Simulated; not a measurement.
# B on Nb(110): change of the work function, part 4 of 5

Aim: the work function of Nb(110) at several coverages of B (longbridge site), and the dipole that each adsorbate carries.

Plane-wave DFT, PBE, built-in PAW (the session's first sound run).

So far, work function, upper face (eV): step 2 (the clean slab) 4.49; step 3 (17 atoms, coverage 0.25 ML, cell 2x2) 4.96; step 4 (18 atoms, coverage 0.5 ML, cell 2x2) 4.95; step 5 (5 atoms, coverage 1 ML, cell 1x1) 5.08.

### 6. Work function against coverage

This step: plane-wave DFT, PBE, built-in PAW; work function against coverage.

The runs are now put side by side.

This step gave:

| Item | Value |
| --- | --- |
| work function of the clean face | 4.485 eV |
| largest change of the work function | 0.5985 eV |

The work function of the covered face by coverage:

```
coverage (adsorbates/nm²)  work function of the covered face (eV)
                     0.00                                    4.49
                     3.25                                    4.96
                     6.49                                    4.95
                    12.99                                    5.08
```

The dipole per adsorbate comes from the change of the cell's dipole. Coverage, by row:

```
coverage (1/nm²)  coverage (ML)  work function (eV)  change (eV)  dipole per adsorbate, positive end outwards (debye)  mean height of the added atoms over the highest substrate atom (Å)
           3.247           0.25               4.964       0.4788                                               -0.388                                                               0.997
           6.493            0.5               4.955       0.4696                                               -0.186                                                              0.9774
           12.99              1               5.084       0.5985                                               -0.116                                                                1.33
```

### 7. The slab at 0.25 ML, atoms frozen

This step: plane-wave DFT, PBE, built-in PAW.

System of this step: Nb16B (B/Nb(110)). The cell holds 17 atoms: 16 Nb and 1 B. Its edges and angles: a = 5.716 Å, b = 5.716 Å, c = 26.784 Å, α = 90.0°, β = 90.0°, γ = 70.5°. Vacuum lies along c.

To see where the charge goes, the covered slab, the bare substrate and the adsorbate layer are each run at the same frozen positions and on the same grid.

input.yaml

```yaml
crystal:
  lattice:
    - [4.6669047558, -3.3, 0.0]
    - [4.6669047558, 3.3, 0.0]
    - [0.0, 0.0, 26.784477189]
  atoms:
    - { symbol: Nb, position: [0.0, 0.0, 0.3360155189] }
    - { symbol: Nb, position: [0.25, 0.25, 0.4231350979] }
    - { symbol: Nb, position: [0.0, 0.0, 0.5098135181] }
    - { symbol: Nb, position: [0.2349418768, 0.2349418768, 0.6005680249] }
    - { symbol: Nb, position: [0.0, 0.5, 0.3360155189] }
    - { symbol: Nb, position: [0.25, 0.75, 0.4231350979] }
    - { symbol: Nb, position: [0.0, 0.5, 0.5111983867] }
    - { symbol: Nb, position: [0.2748818836, 0.7251181164, 0.5957396266] }
    - { symbol: Nb, position: [0.5, 0.0, 0.3360155189] }
    - { symbol: Nb, position: [0.75, 0.25, 0.4231350979] }
    - { symbol: Nb, position: [0.5, 0.0, 0.5111983867] }
    - { symbol: Nb, position: [0.7251181164, 0.2748818836, 0.5957396266] }
    - { symbol: Nb, position: [0.5, 0.5, 0.3360155189] }
    - { symbol: Nb, position: [0.75, 0.75, 0.4231350979] }
    - { symbol: Nb, position: [0.5, 0.5, 0.5087123043] }
    - { symbol: Nb, position: [0.7650581232, 0.7650581232, 0.6005680249] }
    - { symbol: B, position: [0.0, 0.0, 0.6377899141] }
kpoints:
  mp_grid: { grid: [6, 6, 1] }
hamiltonian:
  xc: pbe
scf:
  occupations: { method: fermi_dirac, width: 0.1 }
  convergence: { dr2_threshold: 1.0e-08 }
efield:
  axis: 3
  dipole_correction: true
  ramp_position: 0.97
  ramp_width: 0.06
output:
  write_potential: true
  write_density: true
  volumetric_format: npy
```

Launch:

```bash
$ dft run input.yaml --threads 4 --pin off --max-ram 6144MiB --backend cpu --events-out ev --progress --plain --runs-dir out
```

Numbers of over 12 decimals in the logs are rounded to 6 here.

Output:

```text
[...]
Crystal: 17 atoms, lattice volume = 825.004 Å³
Basis set: ecut = 420 eV, 16137 PW (Γ)
Bands: 127, of which v1, the nominal top of the filled ones, is band 106 counted from 1 (105 counted from 0)
Symmetry: 4 space group operations
[...]
k-points: 13 of 36
[...]
SCF iter   1: F=—  HF=-72984.614772 eV  |F-HF|=—  |Δ(HF+E_count)|=         —  Δρ=8.68e-3  dr2=1.10e1  ethr=1.77e-3  p=-0.054 e·Å  D=-1.19e-2 V/Å  ΔV_dip=0.32 eV  dr2_dipole=1.69e-1  V_vac-E_F(+/−)=5.19/4.88 eV  ⟨swp⟩=8.9  Hψ=7854  notcnv=0
[...]
SCF iter   9: F=-72984.268660 eV  HF=-72984.268660 eV  |F-HF|=2.62e-10  |Δ(HF+E_count)|=   1.26e-8  Δρ=4.28e-7  dr2=2.74e-9  ethr=4.74e-12  p=-0.073 e·Å  D=-1.60e-2 V/Å  ΔV_dip=0.43 eV  dr2_dipole=1.15e-12  V_vac-E_F(+/−)=4.96/4.54 eV  ⟨swp⟩=9.2  Hψ=4473  notcnv=0
SCF 1 converged in 9 iterations: F = -72984.268660 eV  dr2 = 2.74e-9
[...]
SCF converged after 9 iterations
Free energy (F): -72984.268660 eV
[...]
Internal energy: -72983.573639 eV  (E = F + TS)
E sigma→0 (E₀):  -72983.921149 eV
Entropy (-TS):   -0.695020 eV (-40.884 meV/atom)
Fermi energy:    3.380022 eV
Dipole field:    D = -0.015975 V/Å  (p = -0.072835 e·Å, saw-weighted, corrected)
Work function:   Φ+ = 4.9639 eV   Φ− = 4.5360 eV
[...]
--- Band table (eV; the first three rows and the last of 13) ---
  k-point 0: bands = [... 102 lower, 3.5467, 3.5607, 3.7232, 3.9386, 4.0474, 4.1828, 4.3038, 4.7835, ... 17 higher]
  k-point 1: bands = [... 102 lower, 3.3916, 3.5288, 3.5690, 3.7029, 3.8568, 4.0041, 4.1906, 4.4224, ... 17 higher]
  k-point 2: bands = [... 102 lower, 3.0985, 3.1233, 3.1786, 3.4251, 3.4919, 3.6175, 3.6958, 3.7291, ... 17 higher]
  k-point 12: bands = [... 102 lower, 3.1119, 3.1455, 3.3049, 3.5102, 3.5250, 3.5344, 3.5435, 3.6009, ... 17 higher]
```

Elapsed: 72 s, on 4 threads of AMD EPYC 7R43, shared host; peak memory 2.9 GiB; 4.5 min of CPU time.

Numbers from this step:

| Property | Result |
| --- | --- |
| energy at zero smearing | -72983.9211 eV |
| work function, upper face | 4.964 eV |
| work function, lower face | 4.536 eV |
| dipole along the normal | -0.07284 e·Å |
| step between the vacuum levels | 0.4279 eV |

The work function of the upper face is 4.96 eV.

### 8. The substrate of the 0.25 ML cell alone

System of this step: B/Nb(110), substrate alone, atoms held. The cell holds 16 atoms: 16 Nb. Its edges and angles: a = 5.716 Å, b = 5.716 Å, c = 26.784 Å, α = 90.0°, β = 90.0°, γ = 70.5°. Vacuum lies along c.

The second part, atoms unmoved.

input.yaml: that of step 7 with these lines changed.

```diff
@@ -22,3 +22,2 @@
     - { symbol: Nb, position: [0.7650581232, 0.7650581232, 0.6005680249] }
-    - { symbol: B, position: [0.0, 0.0, 0.6377899141] }
 kpoints:
```

Output:

```text
[...]
Crystal: 16 atoms, lattice volume = 825.004 Å³
Basis set: ecut = 420 eV, 16137 PW (Γ)
Bands: 125, of which v1, the nominal top of the filled ones, is band 104 counted from 1 (103 counted from 0)
Symmetry: 4 space group operations
[...]
k-points: 13 of 36
[...]
SCF iter   1: F=—  HF=-72828.977254 eV  |F-HF|=—  |Δ(HF+E_count)|=         —  Δρ=9.35e-3  dr2=1.33e1  ethr=1.77e-3  p=-0.005 e·Å  D=-1.15e-3 V/Å  ΔV_dip=0.03 eV  dr2_dipole=1.58e-2  V_vac-E_F(+/−)=4.89/4.86 eV  ⟨swp⟩=9.5  Hψ=7888  notcnv=0
[...]
SCF iter   9: F=-72828.567074 eV  HF=-72828.567074 eV  |F-HF|=1.02e-10  |Δ(HF+E_count)|=   1.68e-8  Δρ=4.06e-7  dr2=2.43e-9  ethr=4.81e-12  p=0.003 e·Å  D=6.49e-4 V/Å  ΔV_dip=-0.02 eV  dr2_dipole=1.59e-11  V_vac-E_F(+/−)=4.51/4.53 eV  ⟨swp⟩=8.5  Hψ=4381  notcnv=0
SCF 1 converged in 9 iterations: F = -72828.567074 eV  dr2 = 2.43e-9
[...]
SCF converged after 9 iterations
Free energy (F): -72828.567074 eV
[...]
Internal energy: -72827.860671 eV  (E = F + TS)
E sigma→0 (E₀):  -72828.213873 eV
Entropy (-TS):   -0.706403 eV (-44.150 meV/atom)
Fermi energy:    3.439966 eV
Dipole field:    D = 0.000646 V/Å  (p = 0.002948 e·Å, saw-weighted, corrected)
Work function:   Φ+ = 4.5111 eV   Φ− = 4.5284 eV
[...]
--- Band table (eV; the first three rows and the last of 13) ---
  k-point 0: bands = [... 100 lower, 3.6114, 3.6207, 3.6318, 3.6527, 3.9150, 4.1670, 4.9401, 4.9536, ... 17 higher]
  k-point 1: bands = [... 100 lower, 3.4000, 3.4314, 3.5893, 3.6687, 3.6953, 4.2281, 4.3748, 4.4972, ... 17 higher]
  k-point 2: bands = [... 100 lower, 3.1364, 3.1900, 3.2463, 3.2658, 3.4312, 3.7149, 3.7604, 3.7868, ... 17 higher]
  k-point 12: bands = [... 100 lower, 3.1873, 3.3257, 3.4261, 3.4538, 3.5891, 3.5898, 3.5911, 3.6073, ... 17 higher]
```

The job ended after 72 s (4 threads; peak memory 2.8 GiB; 4.6 min of CPU time).

Numbers from this step:

```
energy at zero smearing   : -72828.2139 eV
work function, upper face : 4.511 eV
dipole along the normal   : 0.002948 e·Å
```

The work function of the upper face is 4.51 eV.

### 9. The adsorbate layer of the 0.25 ML cell alone

System of this step: B/Nb(110), adsorbate layer alone, atoms held. The cell holds 1 atom: 1 B. Its edges and angles: a = 5.716 Å, b = 5.716 Å, c = 26.784 Å, α = 90.0°, β = 90.0°, γ = 70.5°. Vacuum lies along c.

The third part; a free layer of atoms may carry a moment, so spin is on.

input.yaml, the sections that differ from step 8:

```yaml
crystal:
  lattice:
    - [4.6669047558, -3.3, 0.0]
    - [4.6669047558, 3.3, 0.0]
    - [0.0, 0.0, 26.784477189]
  atoms:
    - { symbol: B, position: [0.0, 0.0, 0.6377899141], spin: 1.0 }
magnetization:
  spin_polarized: true
# kpoints, hamiltonian, scf, efield, output: as in step 8
```

Output:

```text
[...]
Crystal: 1 atoms, lattice volume = 825.004 Å³
Basis set: ecut = 420 eV, 16137 PW (Γ)
Bands: 6, of which v1, the nominal top of the filled ones, is band 2 counted from 1 (1 counted from 0)
Symmetry: 4 space group operations
k-points: 13 of 36
[...]
Starting moments: Σ|m| = 1 μB on 1 of 1 site
[...]
SCF iter   7: F=—  HF=-149.693633 eV  |F-HF|=—  |Δ(HF+E_count)|=   3.41e-4  Δρ=2.23e-4 (↑2.23e-4 ↓7.14e-5)  dr2=2.41e-4  dr2_m=1.39e-4  M=1.000 μB ∫|m|=1.000 μB  β_m=1.20  ethr=1.46e-6  p=0.000 e·Å  D=3.87e-7 V/Å  ΔV_dip=-0.00 eV  dr2_dipole=9.13e-14  V_vac-E_F(+/−)=4.13/4.13 eV  ⟨swp⟩=2.0  Hψ=209  notcnv=0
[...]
spin-set hold released at iteration 7 (site moments contracting): the magnetisation degrees of freedom join the quasi-Newton model from the next iteration; the mixer history was flushed
SCF iter   8: F=—  HF=-149.694558 eV  |F-HF|=—  |Δ(HF+E_count)|=   9.25e-4  Δρ=4.75e-4 (↑4.75e-4 ↓6.51e-5)  dr2=1.94e-3  dr2_m=3.20e-4  M=1.000 μB ∫|m|=1.000 μB  β_m=1.20  ethr=1.46e-6  p=0.000 e·Å  D=4.47e-7 V/Å  ΔV_dip=-0.00 eV  dr2_dipole=1.62e-14  V_vac-E_F(+/−)=4.12/4.12 eV  ⟨swp⟩=2.8  Hψ=246  notcnv=0  κ⁻¹=1.0e0(r=1)
density mixer auto → broyden: no gap read (density of states about μ 2.36 of a free-electron gas's, 8 screened modes)
SCF iter   9: F=—  HF=-149.693892 eV  |F-HF|=—  |Δ(HF+E_count)|=   6.66e-4  Δρ=2.69e-4 (↑2.69e-4 ↓1.29e-5)  dr2=4.89e-4  dr2_m=1.36e-4  M=1.000 μB ∫|m|=1.000 μB  β_m=1.20  ethr=1.46e-6  p=0.000 e·Å  D=4.61e-7 V/Å  ΔV_dip=-0.00 eV  dr2_dipole=6.95e-13  V_vac-E_F(+/−)=4.12/4.12 eV  ⟨swp⟩=2.7  Hψ=237  notcnv=0  κ⁻¹=1.0e0(r=1)
[...]
SCF iter  34: F=-149.706517 eV  HF=-149.706517 eV  |F-HF|=1.48e-9  |Δ(HF+E_count)|=   1.26e-8  Δρ=1.23e-7 (↑1.23e-7 ↓3.13e-8)  dr2=1.15e-10  dr2_m=3.33e-11  M=0.998 μB ∫|m|=0.998 μB  ethr=4.55e-11  p=-0.000 e·Å  D=-5.16e-7 V/Å  ΔV_dip=0.00 eV  dr2_dipole=8.81e-16  V_vac-E_F(+/−)=3.95/3.95 eV  ⟨swp⟩=1.3  Hψ=595  notcnv=0
SCF 1 converged in 34 iterations: F = -149.706517 eV  dr2 = 1.15e-10
[...]
at 8 of the mixer's solves, the last at iteration 20, it left a direction of its history that read negative out of its fit and stepped the other way along it
[...]
this state was not tested for a lower state beside it, because the mixer in use, unlike msr1, does not test its closes by its own steps (another_mixer; see scf.mixing.algorithm and scf.lower_state_search)
SCF converged after 34 iterations
an eigenvalue changed by more than its tolerance at an iteration that met the thresholds in force, so the SCF went on 1 time: the last check found none over its tolerance
Magnetization: 0.9982 μB (1.9991 up, 1.0009 down)
Absolute magnetization: 0.9983 μB (∫|ρ↑−ρ↓|, with the PAW one-centre terms)
[...]
Per-site moments (μB) at R_I (Å): [(0.960959, 2.357754)]
Free energy (F): -149.706517 eV
[...]
Internal energy: -149.603756 eV  (E = F + TS)
E sigma→0 (E₀):  -149.655136 eV
Entropy (-TS):   -0.102761 eV (-102.761 meV/atom)
Fermi energy:    -3.803801 eV
Dipole field:    D = -0.000000 V/Å  (p = -0.000002 e·Å, saw-weighted, corrected)
Work function:   Φ+ = 3.9472 eV   Φ− = 3.9472 eV
[...]
--- Band table (eV; the first three rows and the last of 26) ---
[...]
```

Run time: 15 s. Hardware: 4 threads; peak memory 0.9 GiB; 57 s of CPU time.

Numbers from this step:

```
energy at zero smearing : -149.6551 eV
total moment            : 0.9982 μB
site moments            : 0.9610 μB
dipole along the normal : -2.26e-6 e·Å
```

Site moment by atom:

```
atom  site moment (μB)
  B1             0.961
```

The free layer carries a moment of 1.0 μB a cell.

### 10. Where the charge went at 0.25 ML

This step: plane-wave DFT, PBE, built-in PAW; density difference on adsorption.

The densities of the parts are taken from that of the whole and averaged over planes; the first moment of what is left gives the step in the potential.

Numbers from this step:

```
largest charge moved                 : -0.003997 e/Å²
potential step from the moved charge : 0.4456 eV
```

Planar mean, whole system less its parts. Electron density difference against z:

| z (Å) | electron density difference (e/Å³) |
| --- | --- |
| 4 | 1.9e-7 |
| 5 | 1.7e-6 |
| 6 | 1.2e-5 |
| 7 | 5.3e-5 |
| 8 | -1.2e-4 |
| 9 | 5.5e-4 |
| 10 | -1.1e-4 |
| 11 | -1.2e-4 |
| 12 | 1.4e-4 |
| 13 | -5.1e-4 |
| 14 | 0.00133 |
| 15 | -0.00462 |
| 16 | -9.0e-4 |
| 17 | 0.00739 |
| 18 | -0.00174 |
| 19 | -4.7e-4 |
| 20 | -8.2e-5 |
| 21 | -1.1e-5 |
| 22 | -1.4e-6 |
| 23 | -1.6e-7 |

Planar mean, whole system less its parts. Electrons moved below z against z:

| z (Å) | electrons moved below z (e/Å²) |
| --- | --- |
| 4.5 | 3.2e-7 |
| 5.0 | 9.2e-7 |
| 5.5 | 2.6e-6 |
| 6.0 | 7.1e-6 |
| 6.5 | 1.8e-5 |
| 7.0 | 4.0e-5 |
| 7.5 | 6.5e-5 |
| 8.0 | 4.0e-5 |
| 8.5 | -7.7e-5 |
| 9.0 | 7.8e-5 |
| 9.5 | 5.1e-5 |
| 10.0 | -8.5e-5 |
| 10.5 | -7.4e-6 |
| 11.0 | 3.2e-5 |
| 11.5 | -4.8e-5 |
| 12.0 | 5.0e-5 |
| 12.5 | 4.2e-6 |
| 13.0 | -2.2e-4 |
| 13.5 | 2.4e-5 |
| 14.0 | 6.8e-4 |
| 14.5 | 9.2e-4 |
| 15.0 | -6.5e-4 |
| 15.5 | -0.00313 |
| 16.0 | -0.00383 |
| 16.5 | -0.00337 |
| 17.0 | 4.3e-4 |
| 17.5 | 0.00189 |
| 18.0 | 0.00117 |
| 18.5 | 5.5e-4 |
| 19.0 | 2.4e-4 |
| 19.5 | 9.4e-5 |
| 20.0 | 3.6e-5 |
| 20.5 | 1.3e-5 |
| 21.0 | 4.8e-6 |
| 21.5 | 1.7e-6 |
| 22.0 | 6.8e-7 |
| 22.5 | 3.2e-7 |

[end of part 4 of 5]

[Logs are printed without paths, hosts, clocks, repeated set-up lines and the standing remarks that a program may print on its own settings, such as how far it seeks lower states.]

[Hosts, paths, dates, database ids (printed as entryN), source tags and the programs' standing remarks are cut or masked in the printed files.]

[Maps of the electrostatic potential energy from the program leave out the sawtooth potential of an applied field or a dipole correction, so their vacuum need not be flat; planar profiles and work functions include it.]
